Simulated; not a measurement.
# One crystal, many levels of theory: WS2/WSe2 (heterobilayer)

Aim: the gap of WS2/WSe2 (heterobilayer) at several levels of theory on one structure, with the time that each takes.

Program: an electronic-structure code. Level of theory: density functionals, hybrids and G0W0, plane waves, PAW. Results are calculated unless marked as measured.

Report form: the programs' logs are mostly left out.

In doubt: masses and optical values from hybrid runs of this build are listed as unsure, which bears on the screening that GW takes from such a start.

## 1. Starting point

The cell holds 6 atoms: 2 W, 2 S and 2 Se. Cell: a = 3.219 Å, b = 3.219 Å, c = 42.100 Å, α = 90.0°, β = 90.0°, γ = 120.0°. Regions: layer 1 (WS2), 3 atoms (1 W and 2 S); layer 2 (WSe2), 3 atoms (1 W and 2 Se). Vacuum lies along c.

The structure was relaxed with PBE-D3(BJ). In the band run's own cell and settings the largest force is 0.12 eV/Å. The runs that relaxed it are not among those shown. Spin-orbit coupling is left out unless a step names it. The default PAW set here is soft_2. Its files were made with PBE. The Coulomb interaction is cut off across the vacuum.

## 2. PBE on the 9×9×1 mesh

Levels along a band path and on the mesh show where this functional puts the band edges.

This step: DFT, PBE, plane waves, PAW.

File input.yaml:

```yaml
crystal:
  lattice:
    - [3.2186971181, 0.0, 0.0]
    - [-1.6093485591, 2.7874734714, 0.0]
    - [0.0, 0.0, 42.1]
  atoms:
    - { symbol: W, position: [0.3333333333, 0.6666666667, 0.424600387] }
    - { symbol: S, position: [0.6666666667, 0.3333333333, 0.4614592014] }
    - { symbol: S, position: [0.6666666667, 0.3333333333, 0.3876700967] }
    - { symbol: W, position: [0.6666666667, 0.3333333333, 0.571715632] }
    - { symbol: Se, position: [0.0, 0.0, 0.6123299033] }
    - { symbol: Se, position: [0.0, 0.0, 0.5311489158] }
  periodic: [true, true, false]
kpoints:
  mp_grid: { grid: [9, 9, 1] }
  band_path:
    path:
      - [0, 0, 0]
      - [0.5, 0, 0]
      - [0.3333333333333, 0.3333333333333, 0]
      - [0, 0, 0]
    npoints: 10
hamiltonian:
  xc: pbe
scf:
  occupations: { method: fermi_dirac, width: 0.02 }
  n_extra_bands: 6
output:
  eigenvalues: true
  forces: true
  stress: true
  write_density: true
  write_potential: true
  elf: true
  volumetric_format: npy
```

Run with:

```bash
> dft run input.yaml --threads 3 --pin off --max-ram 92160MiB --backend cuda --events-out ev --progress --plain --runs-dir out --devices 1 --max-vram 13GiB  # rebuilt from the run's record
```

Elapsed: 10 s, on 1 × NVIDIA H100 80GB HBM3 (shared by 6 runs) with 3 threads of AMD EPYC 7R13 (Zen 3), shared host; peak memory 1.1 GiB.

This step gave:

```yaml
filled_bands: 36
gap: 1.015 eV
valence_top_at: Γ
conduction_bottom_at: K
least_direct_gap: 1.047 eV
cell_height: 42.1 Å
thickness_between_outer_atoms: 9.458 Å
ionisation_potential_top_face: 4.959 eV
electron_affinity_top_face: 3.944 eV
```

Over mesh and path the gap is 1.015 eV, from k = Γ to k = (0.333, 0.333, 0.000). The least direct gap found is 1.047 eV, at k = (0.333, 0.333, 0.000). The program's warnings for this run: xc potential rough in thin density.

## 3. PBE+SOC on the 9×9×1 mesh

This run has two-component orbitals with spin-orbit coupling.

This step: DFT, PBE with spin-orbit coupling, plane waves, PAW.

input.yaml, the sections that differ from step 2:

```yaml
kpoints:
  mp_grid: { grid: [9, 9, 1] }
  band_path:
    path: [[0.0, 0.0, 0.0], [0.5, 0.0, 0.0], [0.3333333333, 0.3333333333, 0.0]]
    npoints: 1
scf:
  occupations: { method: fermi_dirac, width: 0.02 }
  n_extra_bands: 12
magnetization:
  noncollinear: true
  spin_orbit: true
output:
  eigenvalues: true
  forces: true
  stress: true
# crystal, hamiltonian: as in step 2
```

Run time: 6.5 s. Hardware: 1 × NVIDIA H100 80GB HBM3 (shared by 6 runs) with 3 threads; peak memory 1.2 GiB.

Numbers from this step:

- gap: 0.8020 eV
- valence top at: K
- conduction bottom at: K
- least direct gap: 0.8020 eV
- cell height: 42.1 Å
- thickness between outer atoms: 9.458 Å
- ionisation potential (top face): 4.766 eV
- electron affinity (top face): 3.964 eV

Over mesh and listed points the gap is 0.802 eV, direct, at k = (0.333, 0.333, 0.000). PBE+SOC against PBE: 0.802 − 1.015 = −0.213 eV. Mesh, set of files and cutoff are the same, but the valence top lies at another k point, so this need not be the shift of one pair of states. The spin-orbit run sees mesh and listed points alone, so its gap is an upper bound: the coupling can move an edge off these points, the more so as this crystal has no centre of inversion, and the change over the zone, its sign included where it is small, is not known.

## 4. HSE06 on the 9×9×1 mesh

HSE06 mixes in a quarter of exact exchange at short range.

This step: DFT, HSE06, plane waves, PAW.

Changes to input.yaml since step 3:

```diff
@@ -19,12 +19,7 @@
 hamiltonian:
-  xc: pbe
+  xc: hse06
 scf:
-  occupations: { method: fermi_dirac, width: 0.02 }
-  n_extra_bands: 12
-magnetization:
-  noncollinear: true
-  spin_orbit: true
+  occupations: { method: fixed }
+  n_extra_bands: 6
 output:
   eigenvalues: true
-  forces: true
-  stress: true
```

Elapsed: 43 s, on 1 × NVIDIA H100 80GB HBM3 (shared by 6 runs) with 3 threads; peak memory 2.1 GiB.

This step gave:

```
gap                             : 1.441 eV
valence top at                  : Γ
conduction bottom at            : K
least direct gap                : 1.454 eV
ionisation potential (top face) : 5.370 eV
electron affinity (top face)    : 3.929 eV
exact-exchange fraction         : 0.25
```

Over mesh and listed points the gap is 1.441 eV, from k = Γ to k = (0.333, 0.333, 0.000). The least direct gap found is 1.454 eV, at k = (0.333, 0.333, 0.000). HSE06 against PBE: 1.441 − 1.015 = +0.426 eV, with the same mesh, files and cutoff, and both edges at the same k points.

## 5. G0W0@PBE, 9×9×1 mesh, 732 empty bands, screening to 90 eV

G0W0 replaces the xc potential by a self-energy built once from the orbitals of the start. Levels are corrected in the window of bands that the input names, at points of the mesh.

This step: G0W0 on PBE, plane waves, PAW.

Changes to input.yaml since step 4:

```diff
@@ -15,11 +15,12 @@
   mp_grid: { grid: [9, 9, 1] }
-  band_path:
-    path: [[0.0, 0.0, 0.0], [0.5, 0.0, 0.0], [0.3333333333, 0.3333333333, 0.0]]
-    npoints: 1
 hamiltonian:
-  xc: hse06
+  xc: pbe
 scf:
   occupations: { method: fixed }
-  n_extra_bands: 6
-output:
-  eigenvalues: true
+  convergence: { dr2_threshold: 1.0e-10 }
+gw:
+  n_empty_bands: 732
+  ecut_chi: 90.0
+  qp_bands: [v2, c2]
+  qp_kpoints: band_edges
+  screening: { model: contour_deformation }
```

Elapsed: 3 min, on 1 × NVIDIA H100 80GB HBM3 (shared by 6 runs) with 3 threads; peak memory 3.7 GiB; 4.9 min of CPU time.

This step gave:

```yaml
bands_summed: 768
plane_waves_in_the_screening_matrix: 791
g0w0_gap_over_the_corrected_points: 1.652 eV
k_of_the_valence_top: 0, 0, 0
k_of_the_conduction_bottom: 0.3333, 0.3333, 0
starting_gap_on_the_mesh: 1.015 eV
z_at_the_valence_top: 0.7451
z_at_the_conduction_bottom: 0.7421
least_direct_g0w0_gap_over_the_corrected_points: 1.713 eV
```

Over 9 of 12 irreducible mesh points the G0W0 gap is 1.652 eV, from k = Γ to k = (0.333, 0.333, 0.000). The PBE gap of this run on the mesh is 1.015 eV. The two states that bound the G0W0 gap lie that far apart at the start, so the correction of the gap is 1.652 − 1.015 = +0.637 eV.

## 6. G0W0@HSE06, 9×9×1 mesh, 340 empty bands, screening to 54 eV

This step: G0W0 on HSE06, plane waves, PAW.

Changes to input.yaml since step 5:

```diff
@@ -16,9 +16,8 @@
 hamiltonian:
-  xc: pbe
+  xc: hse06
 scf:
   occupations: { method: fixed }
-  convergence: { dr2_threshold: 1.0e-10 }
 gw:
-  n_empty_bands: 732
-  ecut_chi: 90.0
+  n_empty_bands: 340
+  ecut_chi: 54
   qp_bands: [v2, c2]
```

It took 2.9 min on 1 × NVIDIA H100 80GB HBM3 (shared by 6 runs) with 3 threads; peak memory 3.2 GiB; 3.7 min of CPU time.

This step gave:

```
bands summed                                    : 376
plane waves in the screening matrix             : 297
G0W0 gap over the corrected points              : 1.788 eV
k of the valence top                            : 0, 0, 0
k of the conduction bottom                      : 0.3333, 0.3333, 0
starting gap on the mesh                        : 1.441 eV
Z at the valence top                            : 0.7772
Z at the conduction bottom                      : 0.7746
least direct G0W0 gap over the corrected points : 1.856 eV
```

Over 6 of 12 irreducible mesh points the G0W0 gap is 1.788 eV, from k = Γ to k = (0.333, 0.333, 0.000). The HSE06 gap of this run on the mesh is 1.441 eV. The two states that bound the G0W0 gap lie that far apart at the start, so the correction of the gap is 1.788 − 1.441 = +0.347 eV. G0W0@HSE06 against G0W0@PBE with 768 bands: 1.788 − 1.652 = +0.136 eV. The runs also differ in empty bands (732 and 340) and screening cutoff (eV) (90.0 and 54), so how much of this comes from the start alone is not known.

## 7. Gap and time by level

Each gap is the least one over the points named; times are wall times on shared hosts, not benchmarks. A G0W0 time includes the run's own self-consistent start. Runs with listed points see these and the mesh alone, so an edge that moves elsewhere is missed. Rows marked * are further runs, not shown as steps, whose inputs differ from the G0W0 step on the same start in the columns given; solver thresholds can differ too.

| level | mesh | files, cutoff | bands summed, screening | points | gap (eV) | valence top | conduction bottom | least direct gap (eV) | time |
| --- | --- | --- | --- | --- | --- | --- | --- | --- | --- |
| PBE | 9×9×1 | soft_2 PAW, 420 eV | - | mesh and path | 1.015 | Γ | (0.333, 0.333, 0.000) | 1.047 | 10 s |
| PBE+SOC | 9×9×1 | soft_2 PAW, 420 eV | - | mesh and listed points | 0.802 | (0.333, 0.333, 0.000) | (0.333, 0.333, 0.000) | 0.802 | 6.5 s |
| HSE06 | 9×9×1 | soft_2 PAW, 420 eV | - | mesh and listed points | 1.441 | Γ | (0.333, 0.333, 0.000) | 1.454 | 43 s |
| G0W0@PBE* | 9×9×1 | soft_2 PAW, 420 eV | 339, 50 eV | 9 of 12 irreducible mesh points | 1.633 | Γ | (0.333, 0.333, 0.000) | 1.729 | 81 s |
| G0W0@PBE | 9×9×1 | soft_2 PAW, 420 eV | 768, 90 eV | 9 of 12 irreducible mesh points | 1.652 | Γ | (0.333, 0.333, 0.000) | 1.713 | 3 min |
| G0W0@HSE06 | 9×9×1 | soft_2 PAW, 420 eV | 376, 54 eV | 6 of 12 irreducible mesh points | 1.788 | Γ | (0.333, 0.333, 0.000) | 1.856 | 2.9 min |

## 8. Summary of results

```
PBE, over mesh and path                                           : 1.015 eV
PBE+SOC, over mesh and listed points                              : 0.802 eV
HSE06, over mesh and listed points                                : 1.441 eV
G0W0@PBE (768 bands, 9×9×1), over 9 of 12 irreducible mesh points : 1.652 eV
G0W0@HSE06, over 6 of 12 irreducible mesh points                  : 1.788 eV
known limits                                                      : finite bands, screening cutoff and k mesh; no spin-orbit coupling in G0W0
```

In words: The rows run from 0.802 eV (PBE+SOC) to 1.788 eV (G0W0@HSE06). They differ in bands and screening cutoff of G0W0 and the points over which the gap was sought as well as in level, so only pairs that share these are like for like. HSE06 against PBE: 1.441 − 1.015 = +0.426 eV, with the same mesh, files and cutoff, and both edges at the same k points. G0W0@PBE (768 bands, 9×9×1) moves the gap of its own start on the mesh by 1.652 − 1.015 = +0.637 eV, between the same two levels. Both edges that PBE shows over mesh and path lie at k points where levels were corrected. Levels at other points were not corrected, so a lower G0W0 gap elsewhere in the zone is not ruled out. G0W0@HSE06 moves the gap of its own start on the mesh by 1.788 − 1.441 = +0.347 eV, between the same two levels. Both edges that HSE06 shows over mesh and listed points lie at k points where levels were corrected. Levels at other points were not corrected, so a lower G0W0 gap elsewhere in the zone is not ruled out. What spin-orbit coupling does to the G0W0 levels was not computed, so no sum with the G0W0 gap is formed. For G0W0@PBE: from 339 bands and 50 eV to 768 bands and 90 eV the gap moves by 1.652 − 1.633 = +0.019 eV; bands and screening cutoff rise together, so their parts are not told apart. Two runs can't test a law of convergence, so the limit is not known. The other G0W0 rows are shown at one basis each (376 bands), so their distance from the limit is not known here. The G0W0 runs are scalar-relativistic. No pair of G0W0 runs that differ in the mesh alone is shown (9×9×1 is a supercell whose nearest images lie 29 Å apart), so the error from the mesh is not known here. G0W0 is shown with one set of atomic data (soft_2 PAW), so the error from the files is not known here.

[Paths, hosts, dates, memory and timing lines, banners, echoed tables and standing remarks are left out of the program output.]

[Logs are printed without paths, hosts, clocks, repeated set-up lines and the standing remarks that a program may print on its own settings, such as how far it seeks lower states.]

[Runs of the session that timed out or met a known fault of the program may be left out.]

[Cells called generated may have been cut or substituted from an entry of the Crystallography Open Database or the Materials Project.]

[Hosts, paths, dates, database ids (printed as entryN), source tags and the programs' standing remarks are cut or masked in the printed files.]
